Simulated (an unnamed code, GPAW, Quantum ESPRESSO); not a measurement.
# PdCoO2: valence-band photoemission, part 4 of 8

Aim: the valence spectrum of PdCoO2 from He I to hard X-rays, and which orbitals make each feature. Spin–orbit coupling is left out of the bands throughout.

unnamed code, Quantum ESPRESSO 7.5 and GPAW 26.7.0; DFT, LDA, plane-wave PAW, default files, scalar-relativistic (the session's first sound run).

So far. Step 4 (With PBEsol): No moment survives the cycle: this start ends non-magnetic. Step 5 (Quantum ESPRESSO: self-consistent run): The run ends at a pressure of -14.43 GPa, with forces up to 0.52 eV/Å.

### 6. Quantum ESPRESSO: denser mesh

Level of this step: DFT, LDA, plane waves, ultrasoft GBRV pseudopotentials, scalar-relativistic (Quantum ESPRESSO).

The levels for the density of states are solved on the fixed potential, without another SCF cycle.

nscf.in

```
&control
  calculation = 'nscf'
  prefix = 'pes'
  outdir = './tmp'
  pseudo_dir = './pp'
  verbosity = 'high'
/
&system
  ibrav = 0
  nat = 4
  ntyp = 3
  ecutwfc = 40.0
  ecutrho = 200.0
  occupations = 'smearing'
  nbnd = 35
  smearing = 'fd'
  degauss = 0.00147
  nspin = 2
  starting_magnetization(2) = 0.118
/
&electrons
  conv_thr = 4e-09
  mixing_beta = 0.3
  electron_maxstep = 120
  diago_full_acc = .true.
/
ATOMIC_SPECIES
Pd 106.4200 pd_lda_v1.4.uspp.F.UPF
Co 58.9332 co_lda_v1.2.uspp.F.UPF
O 15.9990 o_lda_v1.2.uspp.F.UPF
CELL_PARAMETERS angstrom
 1.422499508 0.821280474 5.960000000
 -1.422499508 0.821280474 5.960000000
 0.000000000 -1.642560947 5.960000000
ATOMIC_POSITIONS crystal
Pd 0.000000000 0.000000000 0.000000000
Co 0.500000000 0.500000000 0.500000000
O 0.887850000 0.887850000 0.887850000
O 0.112150000 0.112150000 0.112150000
K_POINTS automatic
16 16 16 0 0 0
```

The run is started by

```console
$ OMP_NUM_THREADS=1 mpirun -n 4 pw.x -nk 4 -in nscf.in > nscf.out
```

Output:

```text
[banner, memory and clock lines left out]
Program PWSCF v.7.5 starts

          URL

     Atomic positions and unit cell read from directory:
     ./tmp/pes.save/

     Message from routine setup:
     using ibrav=0 with symmetry is DISCOURAGED, use correct ibrav instead

     G-vector sticks info

     bravais-lattice index     =            0
     lattice parameter (alat)  =      11.6827  a.u.
     unit-cell volume          =     281.9277 (a.u.)^3
     number of atoms/cell      =            4
     number of atomic types    =            3
     number of electrons       =        45.00
     number of Kohn-Sham states=           35
     kinetic-energy cutoff     =      40.0000  Ry
     charge density cutoff     =     200.0000  Ry
     Exchange-correlation= SLA  PZ   NOGX NOGC
                           (   1   1   0   0   0   0   0)

     celldm(1)=  11.682666  celldm(2)=   0.000000  celldm(3)=   0.000000
     celldm(4)=   0.000000  celldm(5)=   0.000000  celldm(6)=   0.000000

     crystal axes: (cart. coord. in units of alat)
               a(1) = (   0.230096   0.132846   0.964058 )
               a(2) = (  -0.230096   0.132846   0.964058 )
               a(3) = (   0.000000  -0.265692   0.964058 )

     reciprocal axes: (cart. coord. in units 2 pi/alat)
               b(1) = (  2.173006  1.254586  0.345761 )
               b(2) = ( -2.173006  1.254586  0.345761 )
               b(3) = (  0.000000 -2.509172  0.345761 )

     PseudoPot. # 1 for Pd read from file:
     ./pp/pd_lda_v1.4.uspp.F.UPF
     Pseudo is Ultrasoft + core correction, Zval = 16.0
     Generated by new atomic code, or converted to UPF format
     Using radial grid of  887 points,  6 beta functions with:
                l(1) =   0
                l(2) =   0
                l(3) =   1
                l(4) =   1
                l(5) =   2
                l(6) =   2
     Q(r) pseudized with  8 coefficients,  rinner =    1.130   1.130   1.130
                                                       1.130   1.130

     PseudoPot. # 2 for Co read from file:
     ./pp/co_lda_v1.2.uspp.F.UPF
     Pseudo is Ultrasoft + core correction, Zval = 17.0
     Generated by new atomic code, or converted to UPF format
     Using radial grid of  863 points,  6 beta functions with:
                l(1) =   0
                l(2) =   0
                l(3) =   1
                l(4) =   1
                l(5) =   2
                l(6) =   2
     Q(r) pseudized with  8 coefficients,  rinner =    1.200   1.200   1.200
                                                       1.200   1.200

     PseudoPot. # 3 for O  read from file:
     ./pp/o_lda_v1.2.uspp.F.UPF
     Pseudo is Ultrasoft + core correction, Zval =  6.0
     Generated by new atomic code, or converted to UPF format
     Using radial grid of  737 points,  5 beta functions with:
                l(1) =   0
                l(2) =   0
                l(3) =   1
                l(4) =   1
                l(5) =   2
     Q(r) pseudized with  8 coefficients,  rinner =    0.900   0.900   0.900
                                                       0.900   0.900

     atomic species   valence    mass     pseudopotential
     Pd               16.00   106.42000     Pd( 1.00)
     Co               17.00    58.93320     Co( 1.00)
     O                 6.00    15.99900     O ( 1.00)

     Starting magnetic structure
     atomic species   magnetization
     Pd              0.000
     Co              0.118
     O               0.000

     12 Sym. Ops., with inversion, found

                                    s                        frac. trans.

      isym =  1     identity

 cryst.   s( 1) = (     1          0          0      )
                  (     0          1          0      )
                  (     0          0          1      )

 cart.    s( 1) = (  1.0000000 -0.0000000  0.0000000 )
                  ( -0.0000000  1.0000000  0.0000000 )
                  ( -0.0000000 -0.0000000  1.0000000 )

      isym =  2     180 deg rotation - cart. axis [1,0,0]

 cryst.   s( 2) = (     0         -1          0      )
                  (    -1          0          0      )
                  (     0          0         -1      )

 cart.    s( 2) = (  1.0000000  0.0000000 -0.0000000 )
                  ( -0.0000000 -1.0000000 -0.0000000 )
                  ( -0.0000000  0.0000000 -1.0000000 )

      isym =  3     120 deg rotation - cryst. axis [0,0,1]

 cryst.   s( 3) = (     0          1          0      )
                  (     0          0          1      )
                  (     1          0          0      )

 cart.    s( 3) = ( -0.5000000 -0.8660254  0.0000000 )
                  (  0.8660254 -0.5000000  0.0000000 )
                  ( -0.0000000  0.0000000  1.0000000 )

      isym =  4     120 deg rotation - cryst. axis [0,0,-1]

 cryst.   s( 4) = (     0          0          1      )
                  (     1          0          0      )
                  (     0          1          0      )

 cart.    s( 4) = ( -0.5000000  0.8660254 -0.0000000 )
                  ( -0.8660254 -0.5000000  0.0000000 )
                  (  0.0000000  0.0000000  1.0000000 )

      isym =  5     180 deg rotation - cryst. axis [0,1,0]

 cryst.   s( 5) = (    -1          0          0      )
[...]
cart.    s( 5) = ( -0.5000000 -0.8660254  0.0000000 )
[...]
isym =  6     180 deg rotation - cryst. axis [1,1,0]

 cryst.   s( 6) = (     0          0         -1      )
[...]
cart.    s( 6) = ( -0.5000000  0.8660254 -0.0000000 )
[...]
isym =  7     inversion

 cryst.   s( 7) = (    -1          0          0      )
[...]
cart.    s( 7) = ( -1.0000000  0.0000000 -0.0000000 )
[...]
isym =  8     inv. 180 deg rotation - cart. axis [1,0,0]

 cryst.   s( 8) = (     0          1          0      )
[...]
cart.    s( 8) = ( -1.0000000 -0.0000000  0.0000000 )
[...]
isym =  9     inv. 120 deg rotation - cryst. axis [0,0,1]

 cryst.   s( 9) = (     0         -1          0      )
[...]
cart.    s( 9) = (  0.5000000  0.8660254 -0.0000000 )
[...]
isym = 10     inv. 120 deg rotation - cryst. axis [0,0,-1]

 cryst.   s(10) = (     0          0         -1      )
[...]
cart.    s(10) = (  0.5000000 -0.8660254  0.0000000 )
[...]
isym = 11     inv. 180 deg rotation - cryst. axis [0,1,0]

 cryst.   s(11) = (     1          0          0      )
                  (     0          0          1      )
                  (     0          1          0      )

[...]
Generating pointlists ...
     new r_m :   0.1338 (alat units)  1.5631 (a.u.) for type    1
     new r_m :   0.1274 (alat units)  1.4889 (a.u.) for type    2
     new r_m :   0.1274 (alat units)  1.4889 (a.u.) for type    3

     The potential is recalculated from file :
     ./tmp/pes.save/charge-density

     negative rho (up, down):  3.823E-02 3.823E-02
     Starting wfcs are   33 randomized atomic wfcs +    2 random wfcs

     Band Structure Calculation
     Davidson diagonalization with overlap

     Computing kpt #:     1  of   209 on this pool

     Computing kpt #:     2  of   209 on this pool

     Computing kpt #:     3  of   209 on this pool

     Computing kpt #:     4  of   209 on this pool

     Computing kpt #:     5  of   209 on this pool

     Computing kpt #:     6  of   209 on this pool

     Computing kpt #:     7  of   209 on this pool

     Computing kpt #:     8  of   209 on this pool

     Computing kpt #:     9  of   209 on this pool

     Computing kpt #:    10  of   209 on this pool

     Computing kpt #:    11  of   209 on this pool

     Computing kpt #:    12  of   209 on this pool

     Computing kpt #:    13  of   209 on this pool

     Computing kpt #:    14  of   209 on this pool

     Computing kpt #:    15  of   209 on this pool

     Computing kpt #:    16  of   209 on this pool

[...]
Computing kpt #:   202  of   209 on this pool

     Computing kpt #:   203  of   209 on this pool

     Computing kpt #:   204  of   209 on this pool

     Computing kpt #:   205  of   209 on this pool

     Computing kpt #:   206  of   209 on this pool

     Computing kpt #:   207  of   209 on this pool

     Computing kpt #:   208  of   209 on this pool

     Computing kpt #:   209  of   209 on this pool

     ethr =  8.89E-12,  avg # of iterations = 29.6

     End of band structure calculation

 ------ SPIN UP ------------

          k = 0.0000 0.0000 0.0000 (  1217 PWs)   bands (ev):

   -80.9784 -44.6786 -44.6786 -44.6419 -36.8037 -36.1263 -36.1263  -6.9343
    -5.0163   5.0913   7.6465   7.6465   8.5560   9.7375  10.9003  10.9003
    11.1385  11.1385  12.0293  12.0293  12.2627  12.2627  12.6899  15.7347
    15.7347  16.5493  20.0012  22.7961  25.6291  31.2940  31.2940  31.3129
    32.4237  35.0283  35.0283

     occupation numbers
     1.0000   1.0000   1.0000   1.0000   1.0000   1.0000   1.0000   1.0000
     1.0000   1.0000   1.0000   1.0000   1.0000   1.0000   1.0000   1.0000
     1.0000   1.0000   1.0000   1.0000   1.0000   1.0000   1.0000   0.0000
     0.0000   0.0000   0.0000   0.0000   0.0000   0.0000   0.0000   0.0000
     0.0000   0.0000   0.0000

          k = 0.0000-0.1568 0.0216 (  1215 PWs)   bands (ev):

   -80.9781 -44.6814 -44.6792 -44.6415 -36.8027 -36.1347 -36.1284  -6.8875
    -5.0125   5.1432   7.5217   7.6695   8.6366   9.8540  10.6351  10.7419
    11.1087  11.2219  11.9906  12.0387  12.3037  12.3761  12.7068  15.6323
    15.6996  16.6174  20.2047  22.9024  25.8060  30.7747  31.0935  31.4245
    32.2839  34.7196  34.7656

     occupation numbers
     1.0000   1.0000   1.0000   1.0000   1.0000   1.0000   1.0000   1.0000
     1.0000   1.0000   1.0000   1.0000   1.0000   1.0000   1.0000   1.0000
     1.0000   1.0000   1.0000   1.0000   1.0000   1.0000   1.0000   0.0000
     0.0000   0.0000   0.0000   0.0000   0.0000   0.0000   0.0000   0.0000
     0.0000   0.0000   0.0000

          k = 0.0000-0.3136 0.0432 (  1214 PWs)   bands (ev):

[...]
15.6052  16.7863  20.7429  23.2097 
[... cut ...]
[...]
32.0213  33.0338  34.0466

     occupation numbers
[...]
0.0000   0.0000   0.0000

          k =-0.1358-0.5489 0.3025 (  1214 PWs)   bands (ev):

[...]
31.6358  32.6660  33.8043

     occupation numbers
[...]
0.0000   0.0000   0.0000

          k =-0.1358 1.8035-0.0216 (  1204 PWs)   bands (ev):

[...]
30.6961  32.5620  33.7328

     occupation numbers
[...]
0.0000   0.0000   0.0000

          k =-0.1358 1.6466-0.0000 (  1200 PWs)   bands (ev):

[...]
29.7934  32.2638  33.6522

     occupation numbers
[...]
0.0000   0.0000   0.0000

          k =-0.1358 1.4898 0.0216 (  1194 PWs)   bands (ev):

[...]
29.2088  31.8681  33.3741

     occupation numbers
[...]
0.0000   0.0000   0.0000

          k =-0.1358 1.3330 0.0432 (  1197 PWs)   bands (ev):

[...]
29.2865  31.4877  32.7881

     occupation numbers
[...]
0.0000   0.0000   0.0000

          k =-0.1358 1.1762 0.0648 (  1198 PWs)   bands (ev):

[...]
occupation numbers
[...]
k =-0.1358 1.0194 0.0864 (  1198 PWs)   bands (ev):

[...]
occupation numbers
[...]
k =-0.2716-0.1568 0.2809 (  1224 PWs)   bands (ev):

[...]
occupation numbers
[...]
k =-0.2716-0.3136 0.3025 (  1218 PWs)   bands (ev):

[...]
occupation numbers
[...]
k =-0.2716-0.4705 0.3242 (  1218 PWs)   bands (ev):

[...]
occupation numbers
[...]
k =-0.2716 1.8819-0.0000 (  1209 PWs)   bands (ev):

[...]
occupation numbers
[...]
k =-0.2716 1.7251 0.0216 (  1199 PWs)   bands (ev):

[...]
occupation numbers
[...]
k =-0.2716 1.5682 0.0432 (  1199 PWs)   bands (ev):

[...]
occupation numbers
[...]
k =-0.2716 1.4114 0.0648 (  1192 PWs)   bands (ev):

[...]
k =-0.2716 1.2546 0.0864 (  1199 PWs)   bands (ev):

[...]
k =-0.2716 1.0978 0.1081 (  1198 PWs)   bands (ev):

[...]
k =-0.4074-0.2352 0.3242 (  1213 PWs)   bands (ev):

[...]
k =-0.4074-0.3921 0.3458 (  1203 PWs)   bands (ev):

[...]
k =-0.4074 1.9603 0.0216 (  1201 PWs)   bands (ev):

[...]
occupation numbers
[...]
k =-0.4074 1.8035 0.0432 (  1202 PWs)   bands (ev):

[...]
occupation numbers
[...]
k =-0.4074 1.6466 0.0648 (  1196 PWs)   bands (ev):

[...]
occupation numbers
[...]
k =-0.4074 1.4898 0.0864 (  1200 PWs)   bands (ev):

[...]
occupation numbers
[...]
0.0000   0.0000   0.0000

          k =-0.4074 1.3330 0.1081 (  1195 PWs)   bands (ev):

[...]
28.9886  30.8368  33.1407

     occupation numbers
[...]
0.0000   0.0000   0.0000

          k =-0.4074 1.1762 0.1297 (  1198 PWs)   bands (ev):

[...]
29.2768  31.0635  32.7501

     occupation numbers
[...]
0.0000   0.0000   0.0000

          k =-0.5433-0.3136 0.3674 (  1211 PWs)   bands (ev):

[...]
31.7588  32.9018  33.6897

     occupation numbers
[...]
0.0000   0.0000   0.0000

          k =-0.5433 2.0387 0.0432 (  1206 PWs)   bands (ev):

   -80.9740 -44.7227 -44.6902 -44.6348 -36.7873 -36.2570 -36.1621  -5.9768
    -5.1461   6.1338   7.0755   7.5913   8.0510   8.9692   9.3994  10.0205
    11.4193  11.6327  12.0890  12.4869  12.6917  12.9270  13.2715  14.2231
    15.3902  17.8781  22.0460  25.3583  26.4353  27.3829  27.8857  29.6786
    30.6583  32.4997  33.9619

     occupation numbers
     1.0000   1.0000   1.0000   1.0000   1.0000   1.0000   1.0000   1.0000
     1.0000   1.0000   1.0000   1.0000   1.0000   1.0000   1.0000   1.0000
     1.0000   1.0000   1.0000   1.0000   1.0000   1.0000   1.0000   0.0000
     0.0000   0.0000   0.0000   0.0000   0.0000   0.0000   0.0000   0.0000
     0.
```

This step gave:

```
Fermi energy : 13.73 eV
```

(Continued in part 5 of 8.)

[Logs are printed without paths, hosts, clocks, repeated set-up lines and the standing remarks that a program may print on its own settings, such as how far it seeks lower states.]

[Hosts, paths, dates, database ids (printed as entryN), source tags and the programs' standing remarks are cut or masked in the printed files.]

[Maps of the electrostatic potential energy from the unnamed code leave out the sawtooth potential of an applied field or a dipole correction, so their vacuum need not be flat; work functions include it.]

[Peak lists hold at most the 14 tallest peaks of each spectrum; further lines can be left out.]
